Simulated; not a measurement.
# ZrSe2 (1T monolayer): band gap by G0W0 on LDA

Wanted: the fundamental gap of ZrSe2 (1T monolayer) with a many-body correction, and what it costs.

Program: an electronic-structure code. Level of theory: LDA, then G0W0 on it, plane waves, PAW. Results are calculated unless marked as measured.

### Step 1. Starting point

The cell holds 3 atoms: 1 Zr and 2 Se. Cell: a = 3.790 Å, b = 3.790 Å, c = 33.500 Å, α = 90.0°, β = 90.0°, γ = 120.0°. Vacuum lies along c.

The start is a generated structure, not a measured one. The default PAW set here is soft_2. Its files were made with PBE. The Coulomb interaction is cut off across the vacuum.

### Step 2. Relaxing the structure

A relaxation at this level of theory: leftover forces would pass straight into the levels.

This step: DFT, LDA, plane waves, PAW.

Input file input.yaml:

```yaml
crystal:
  lattice:
    - [3.79, 0.0, 0.0]
    - [-1.895, 3.2822362803, 0.0]
    - [0.0, 0.0, 33.5]
  atoms:
    - { symbol: Zr, position: [0.0, 0.0, 0.5] }
    - { symbol: Se, position: [0.3333333333, 0.6666666667, 0.5471641791] }
    - { symbol: Se, position: [0.6666666667, 0.3333333333, 0.4528358209] }
  periodic: [true, true, false]
kpoints:
  mp_grid: { grid: [6, 6, 1] }
hamiltonian:
  xc: lda
scf:
  occupations: { method: fermi_dirac, width: 0.02 }
relax:
  f_tol: 0.01
  max_steps: 100
  cell: {}
output:
  write_density: true
  write_potential: true
  elf: true
  volumetric_format: npy
```

Command:

```
$ dft run input.yaml --threads 4 --pin off --max-ram 17510MiB --backend cpu --events-out ev --progress --plain --runs-dir out
```

Numbers of over 12 decimals in the logs are rounded to 6 here.

Log:

```text
Engine: dft, aarch64-unknown-linux-gnu
Pseudopotentials: kind: paw
Pseudopotential: Zr, paw, valence charge 12, recommended cutoff 420 eV (normal), Zr.paw
Pseudopotential: Se, paw, valence charge 16, recommended cutoff 420 eV (normal), Se.paw
Functional definition: SPW92
  exchange = slater_x
  correlation = pw_c
Crystal: 3 atoms, lattice volume = 416.729 Å³
Basis set: ecut = 420 eV, 8175 PW (Γ)
Bands: 27, of which v1, the nominal top of the filled ones, is band 22 counted from 1 (21 counted from 0)
Symmetry: 12 space group operations
Space group: P-3m1 (ITA 164), of the structure as read, at distance tolerance 7.5e-5 Å
k-points: 7 of 36
Non-local potential: Zr, projectors of the file, l = 0: 3, l = 1: 2, l = 2: 2, l = 3: 2
Non-local potential: Se, projectors of the file, l = 0: 2, l = 1: 2, l = 2: 3, l = 3: 1
PAW form: soft (Blöchl's): semilocal exchange-correlation on the pseudo side does not see the compensation charge
PAW frozen core: Zr, regenerated for the run's functional, and the local potential with it (the file was generated under x = pbe(κ = 0.804, μ = 0.219515), c = pbe(β = 0.066725))
PAW frozen core: Se, regenerated for the run's functional, and the local potential with it (the file was generated under x = pbe(κ = 0.804, μ = 0.219515), c = pbe(β = 0.066725))
PAW one-centre angular grid: Zr, 590 points (default); XC on 64 Gauss nodes
PAW one-centre angular grid: Se, 590 points (default); XC on 64 Gauss nodes
Initial density: superposition of atomic densities (neutral atoms: chi_scale 0, normalization atom), corrected by the library's trained network
Initial wavefunctions: pseudopotential atomic-orbital guess
Functional: x = slater, c = lda
SCF iter   1: F=—  HF=-14847.783117 eV  |F-HF|=—  |Δ(HF+E_count)|=         —  Δρ=1.97e-3  dr2=6.42e-3  ethr=1.77e-3  ⟨swp⟩=12.9  Hψ=1123  notcnv=0
preconditioner: auto → Resta (q_TF=auto, 1.876 Å⁻¹)  ε∞=1.9  [insulator: Δε(μ)=0.399 eV  Ē_g=7.726 eV  σ=0.020 eV  W_gap=1.00  n_scr=20 (ndim 8)  ℏωp=7.3 eV  f_vac=0.794  D(μ)=0.00/eV (n_scr^D=0)  ε∞_Penn≈1.9  vacuum switching on, ρ_ref=4.3e-3 e/Å³]
SCF iter   2: F=—  HF=-14847.778368 eV  |F-HF|=—  |Δ(HF+E_count)|=   4.75e-3  Δρ=1.04e-3  dr2=2.23e-3  ethr=1.46e-5  ⟨swp⟩=4.0  Hψ=550  notcnv=0  defer=5
SCF iter   3: F=—  HF=-14847.779023 eV  |F-HF|=—  |Δ(HF+E_count)|=   6.55e-4  Δρ=4.87e-4  dr2=2.89e-3  ethr=5.06e-6  ⟨swp⟩=2.7  Hψ=298  notcnv=0  defer=5
SCF iter   4: F=—  HF=-14847.778681 eV  |F-HF|=—  |Δ(HF+E_count)|=   3.43e-4  Δρ=7.58e-5  dr2=2.49e-5  ethr=5.06e-6  ⟨swp⟩=2.9  Hψ=273  notcnv=0  defer=5
SCF iter   5: F=—  HF=-14847.778687 eV  |F-HF|=—  |Δ(HF+E_count)|=   5.96e-6  Δρ=2.23e-5  dr2=1.94e-6  ethr=5.65e-8  ⟨swp⟩=3.4  Hψ=417  notcnv=0  defer=5
SCF iter   6: F=—  HF=-14847.778690 eV  |F-HF|=—  |Δ(HF+E_count)|=   3.25e-6  Δρ=6.56e-6  dr2=4.34e-7  ethr=4.40e-9  ⟨swp⟩=3.0  Hψ=407  notcnv=0  defer=5
SCF iter   7: F=-14847.778690 eV  HF=-14847.778690 eV  |F-HF|=1.66e-7  |Δ(HF+E_count)|=   9.49e-8  Δρ=2.81e-6  dr2=4.76e-8  ethr=2.27e-10  ⟨swp⟩=14.0  Hψ=1618  notcnv=0
SCF 1 converged in 7 iterations: F = -14847.778690 eV  dr2 = 4.76e-8
  greatest PAW one-centre occupation: 1.000 electrons in one spin orbital (limit 2), on the Se atom at site 2 (counted from 0), in its partial waves of l = 2
relax step   1: F+E_penalty+E_count = -14847.77869019 eV  Δ(F+E_penalty+E_count) = +0.000e0 eV  max|allowed force component| = 5.030e-1 eV/Å  Δτ_max = 0.0000 Å  P = -2.634 N/m  Ω = 416.729 Å³  fix = [c, alpha, beta]  reactions: c -0.000 N/m  (7 SCF iters, dr2 threshold 1.00e-7 eV, accepted)
[...]
relax step   2: F+E_penalty+E_count = -14847.70344156 eV  Δ(F+E_penalty+E_count) = +7.525e-2 eV  max|allowed force component| = 1.177e0 eV/Å  Δτ_max = 0.1327 Å  P = +2.614 N/m  Ω = 404.886 Å³  energy of the carried Pulay correction = +3.929e-4 eV  fix = [c, alpha, beta]  (7 SCF iters, dr2 threshold 3.00e-7 eV, rejected (line search))
[...]
relax step   3: F+E_penalty+E_count = -14847.82719030 eV  Δ(F+E_penalty+E_count) = -4.850e-2 eV  max|allowed force component| = 4.691e-2 eV/Å  Δτ_max = 0.0191 Å  P = -0.365 N/m  Ω = 403.676 Å³  energy of the carried Pulay correction = +4.337e-4 eV  fix = [c, alpha, beta]  reactions: c -0.000 N/m  (10 SCF iters, accepted)
[...]
relax step   4: F+E_penalty+E_count = -14847.82806628 eV  Δ(F+E_penalty+E_count) = -8.760e-4 eV  max|allowed force component| = 4.953e-3 eV/Å  Δτ_max = 0.0006 Å  P = +0.029 N/m  Ω = 401.085 Å³  energy of the carried Pulay correction = +5.215e-4 eV  fix = [c, alpha, beta]  reactions: c +0.000 N/m  (5 SCF iters, dr2 threshold 1.92e-7 eV, accepted)
[...]
relax step   5: F+E_penalty+E_count = -14847.82758328 eV  Δ(F+E_penalty+E_count) = +4.830e-4 eV  max|allowed force component| = 5.135e-3 eV/Å  Δτ_max = 0.0000 Å  P = +0.028 N/m  Ω = 401.085 Å³  fix = [c, alpha, beta]  reactions: c +0.000 N/m  stress off target by 2.81e-2 N/m on what of the cell is left free  SCF on the basis re-selected at this cell (its energy is not comparable with the rows above)  (7 SCF iters)
basis re-selected at this cell: Δ(F+E_penalty+E_count) = +4.830e-4 eV, ΔP = -0.001 N/m vs the last step (what re-selecting the basis moved, of the pressure what is left beyond the Pulay correction that the steps carried, after the strain that the cell walked since its last selection, with what the two solves' SCF thresholds leave and, on support functions, any second-order correction that the steps lacked; it is no measure of the basis error at this ecutwfc). The dense FFT grid was sized anew with the basis: this SCF ran on 25×25×225 points, the steps before it on 27×27×225, so part of this shift can come from that change (see relax.cell in the input reference). [rest of the remark cut]
WARN: The output density's exchange-correlation potential varies sharply where the density is thin. Do not read a vacuum level from v_tot or v_xc, or from such a field of the output density. On a cell that repeats whose density bears no net charge and no dipole along the vacuum's axis use v_es (v_loc + v_h of the components); under efield.dipole_correction with no amplitude use v_es + v_field, which holds any externa [...]
SCF converged after 7 iterations
Free energy (F): -14847.827583 eV
Harris-Foulkes:  -14847.827583 eV  (|F-HF|=3.27e-11)
Internal energy: -14847.827554 eV  (E = F + TS)
E sigma→0 (E₀):  -14847.827568 eV
Entropy (-TS):   -0.000030 eV (-0.010 meV/atom)
Fermi energy:    -5.537757 eV
--- Per-component energies (eV) ---
  E_band       = -1534.448670
  E_kinetic    = 573.972547
  E_local      = -104230.458738  (includes V_loc(G=0)·N_el)
  E_nonlocal   = -1096.942877
  E_hartree    = 51631.289741
  E_xc         = -369.146179
  E_vxc        = -389.468303  (∫ρ·V_xc dr)
  E_paw        = -6501.639274  (= ΣΔE_a)
  E_vpaw       = 345.870519  (= ΣTr[D̂ρ^β])
  E_aug_tail   = -0.001188  (compensation charges beyond the density's cutoff)
  E_ewald      = 45140.293288
  E_core_change = 4.805125  (= ΣΔE_core)
  E_smearing   = -0.000030  (= −TS)
  E_closure    = -0.000000  (closes the sum)
  Σ components = -14847.827583   (vs F -14847.827583, Δ=0.00e0)
--- Forces (eV/Å), atoms counted from 1 ---
  atom   1  Zr     0.00000000     0.00000000     0.00000000
  atom   2  Se    -0.00000000     0.00000000     0.00513484
  atom   3  Se     0.00000000    -0.00000000    -0.00513484
  max |Σ_I F_I| component: 8.67e-19 eV/Å
--- 2D stress c σ (N/m, compression-positive) ---
        0.028068      -0.000000      -0.000000
       -0.000000       0.028068       0.000000
       -0.000000       0.000000       0.000000
  P = ½ c Tr σ = 0.0281 N/m
--- Band table (eV; the first three rows and the last of 7) ---
  k-point 0: bands = [... 18 lower, -8.3531, -6.9957, -5.6804, -5.6804, -4.6808, -4.6808, -4.0825, -1.1817, ... 1 higher]
  k-point 1: bands = [... 18 lower, -8.2253, -7.4277, -6.4986, -6.4259, -4.7281, -3.8514, -3.5617, -2.0407, ... 1 higher]
  k-point 2: bands = [... 18 lower, -8.5911, -8.1909, -6.9454, -6.8232, -5.2019, -3.2410, -2.9850, -1.3323, ... 1 higher]
  k-point 6: bands = [... 18 lower, -9.3426, -7.9470, -7.9470, -7.8035, -3.8805, -3.2688, -3.2688, -1.1544, ... 1 higher]
  the weakly bound empty levels are not read free of the cell's end (no_gap_told)
--- Relaxed structure (4 steps of the walk, 3 accepted, 1 SCFs on fresh bases) ---
  F+E_penalty+E_count = -14847.82758328 eV   max|allowed force component| = 5.135e-3 eV/Å   (the final SCF, on the basis selected at the relaxed cell)
  cell:  # Å, volume = 401.0851 Å³
    - [3.718181, 0.0, 0]
    - [-1.859091, 3.220039, 0]
    - [0, 0, 33.5]
  atoms:
    - { symbol: Zr, position: [0, 0, 0.500000] }
    - { symbol: Se, position: [0.333333, 0.666667, 0.546612] }
    - { symbol: Se, position: [0.666667, 0.333333, 0.453388] }
```

It took 8.2 s on 4 threads of Arm Neoverse V1, shared host; peak memory 0.69 GiB.

The steps of the relaxation:

```csv
step,energy less that of the first step (eV),largest force component (eV/Å),volume (Å³)
1,0.0000,0.5030,416.73
2,0.0752,1.1770,404.89
3,-0.0485,0.0469,403.68
4,-0.0494,0.0050,401.09
5*,-0.0489,0.0051,401.09
```

Relaxation steps marked * repeat the geometry before them on a plane-wave basis chosen anew for their cell, so energy and pressure can jump there. Relaxation step 2 was tried and not accepted.

The run keeps the 12 symmetry operations that it works with, so distortions that break them were not tested.

```csv
cell as run,before,after,change
a (Å),3.790,3.718,-1.9 %
b (Å),3.790,3.718,-1.9 %
```

The atoms that moved most (Å, along periodic axes as changes of fractional coordinates times the final cell, across vacuum about the mean position):

```csv
atom,dx,dy,dz,length
Se3,0.000,0.000,0.019,0.019
Se2,0.000,0.000,-0.019,0.019
```

Final coordinates:

```xyz
3
Lattice="3.7182 0.0000 0.0000 -1.8591 3.2200 0.0000 0.0000 0.0000 33.5000" Properties=species:S:1:pos:R:3
Zr    0.0000    0.0000   16.7500
Se    0.0000    2.1467   18.3115
Se    1.8591    1.0733   15.1885
```

### Step 3. The LDA band structure

The cheap functional maps the bands first; the places of the edges decide which points the dearer methods must see.

The cell differs from the one that the last finished run ended in (c 33.500 → 29.400 Å).

Input file input.yaml:

```yaml
crystal:
  lattice:
    - [3.7181811672, 0.0, 0.0]
    - [-1.8590905836, 3.2200393467, 0.0]
    - [0.0, 0.0, 29.4]
  atoms:
    - { symbol: Zr, position: [0.0, 0.0, 0.5] }
    - { symbol: Se, position: [0.3333333333, 0.6666666667, 0.5531120777] }
    - { symbol: Se, position: [0.6666666667, 0.3333333333, 0.4468879223] }
  periodic: [true, true, false]
kpoints:
  mp_grid: { grid: [6, 6, 1] }
  band_path:
    path:
      - [0, 0, 0]
      - [0.5, 0, 0]
      - [0.3333333333333, 0.3333333333333, 0]
      - [0, 0, 0]
    npoints: 10
hamiltonian:
  xc: lda
scf:
  occupations: { method: fermi_dirac, width: 0.02 }
  n_extra_bands: 5
output:
  eigenvalues: true
  forces: true
  stress: true
  write_density: true
  write_potential: true
  elf: true
  volumetric_format: npy
```

Log:

```text
[...]
Crystal: 3 atoms, lattice volume = 351.997 Å³
Basis set: ecut = 420 eV, 6879 PW (Γ)
Bands: 27, of which v1, the nominal top of the filled ones, is band 22 counted from 1 (21 counted from 0)
Symmetry: 12 space group operations
[...]
k-points: 7 of 36
[...]
SCF iter   1: F=—  HF=-14847.832256 eV  |F-HF|=—  |Δ(HF+E_count)|=         —  Δρ=2.12e-3  dr2=5.71e-3  ethr=1.77e-3  ⟨swp⟩=12.1  Hψ=1101  notcnv=0
[...]
SCF iter   7: F=-14847.827580 eV  HF=-14847.827580 eV  |F-HF|=1.40e-7  |Δ(HF+E_count)|=   5.52e-8  Δρ=3.17e-6  dr2=3.06e-8  ethr=2.27e-10  ⟨swp⟩=20.1  Hψ=1856  notcnv=0
SCF 1 converged in 7 iterations: F = -14847.827580 eV  dr2 = 3.06e-8
[...]
NSCF: frozen V_eff on 31 k-points
[...]
SCF converged after 7 iterations
Free energy (F): -14847.827580 eV
[...]
Internal energy: -14847.827551 eV  (E = F + TS)
E sigma→0 (E₀):  -14847.827565 eV
Entropy (-TS):   -0.000030 eV (-0.010 meV/atom)
Fermi energy:    -5.537419 eV
[...]
--- Forces (eV/Å), atoms counted from 1 ---
  atom   1  Zr    -0.00000000    -0.00000000     0.00000000
  atom   2  Se     0.00000000     0.00000000     0.00520530
  atom   3  Se    -0.00000000    -0.00000000    -0.00520530
  max |Σ_I F_I| component: 1.05e-30 eV/Å
--- 2D stress c σ (N/m, compression-positive) ---
        0.028125       0.000000       0.000000
        0.000000       0.028125       0.000000
        0.000000       0.000000       0.000000
  P = ½ c Tr σ = 0.0281 N/m
--- Band table (eV; the first three rows and the last of 7) ---
  k-point 0: bands = [... 18 lower, -8.3528, -6.9953, -5.6800, -5.6800, -4.6805, -4.6805, -4.0821, -1.1810, ... 1 higher]
  k-point 1: bands = [... 18 lower, -8.2249, -7.4274, -6.4983, -6.4255, -4.7278, -3.8510, -3.5614, -2.0403, ... 1 higher]
  k-point 2: bands = [... 18 lower, -8.5908, -8.1906, -6.9450, -6.8229, -5.2015, -3.2406, -2.9847, -1.3319, ... 1 higher]
  k-point 6: bands = [... 18 lower, -9.3423, -7.9467, -7.9467, -7.8032, -3.8801, -3.2685, -3.2685, -1.1541, ... 1 higher]
```

Elapsed: 3.6 s, on 4 threads; peak memory 0.63 GiB.

Numbers from this step:

* filled bands: 22
* gap: 0.2934 eV
* valence top at: Γ
* conduction bottom at: M
* least direct gap: 0.9996 eV
* cell height: 29.4 Å
* thickness between outer atoms: 3.123 Å
* ionisation potential (top face): 5.680 eV
* electron affinity (top face): 5.387 eV

The gap is indirect, with the least direct gap 0.71 eV higher.

The electronic bands at the labelled points (eV, zero at the top of the highest nominally filled band):

```csv
point,band 19,band 20,band 21,band 22,band 23,band 24,band 25,band 26
Γ,-2.67,-1.32,0.00,0.00,1.00,1.00,1.60,4.50
halfway,-2.74,-2.48,-1.05,-0.88,0.70,2.21,2.43,3.72
M,-2.77,-2.62,-1.62,-1.10,0.29,2.63,3.03,4.96
halfway,-2.69,-2.54,-2.20,-1.69,1.13,2.59,2.72,4.24
K,-3.66,-2.27,-2.27,-2.12,1.80,2.41,2.41,4.53
halfway,-3.06,-2.24,-1.88,-0.89,1.30,1.73,2.78,3.81
Γ,-2.67,-1.32,0.00,0.00,1.00,1.00,1.60,4.50
```

ELF in the ca plane at fractional y = 0.000, with atoms of Zr within 0.2 Å of it. It is the smooth field of the valence electrons, not physical close to the nuclei.

Ten even steps from '0' (0.00) to '9' (0.77), each cell a mean:
```
00000000000000000001117968931110000000000000
00000000000000000123323899623331000000000000
00000000000000001367763233247765210000000000
00000000000000014689996312589987521000000000
00000000000000125799998533799998631000000000
00000000000000024799997423689998631000000000
00000000000000013578884212368886410000000000
00000000000000001245532576425543100000000000
00000000000000000012215999821211000000000000
00000000000000000000017825930000000000000000
```
Columns run along c (16.0 Å, from fractional 0.20 to 0.75 of the cell), rows up along a (3.7 Å). Atoms in or near the plane, at fractional coordinates: Zr at (0.50, 0.00).

Valence density in the ca plane at fractional y = 0.000, with atoms of Zr within 0.2 Å of it. It is the smooth field of the valence electrons, not physical close to the nuclei.

Ten steps, logarithmic in the rise over the least value, from '0' (0.0 e/Å³) to '9' (3.9 e/Å³), each cell a mean:
```
00000000000000000012237999853211000000000000
00000000000000000112335888743221000000000000
00000000000000000123444555444332100000000000
00000000000000001234444333444432100000000000
00000000000000001234554333445543100000000000
00000000000000001234544333445443100000000000
00000000000000000133444444444432100000000000
00000000000000000123345677543321100000000000
00000000000000000012236999853211000000000000
00000000000000000011247999953211000000000000
```
Columns run along c (16.0 Å, from fractional 0.20 to 0.75 of the cell), rows up along a (3.7 Å). Atoms in or near the plane, at fractional coordinates: Zr at (0.50, 0.00).

[end of part 1 of 2]

[Paths, hosts, dates, memory and timing lines, banners, echoed tables and standing remarks are left out of the program output.]

[Logs are printed without paths, hosts, clocks, repeated set-up lines and the standing remarks that a program may print on its own settings, such as how far it seeks lower states.]

[Runs of the session that timed out or met a known fault of the program may be left out.]

[Cells called generated may have been cut or substituted from an entry of the Crystallography Open Database or the Materials Project.]

[Hosts, paths, dates, database ids (printed as entryN), source tags and the programs' standing remarks are cut or masked in the printed files.]
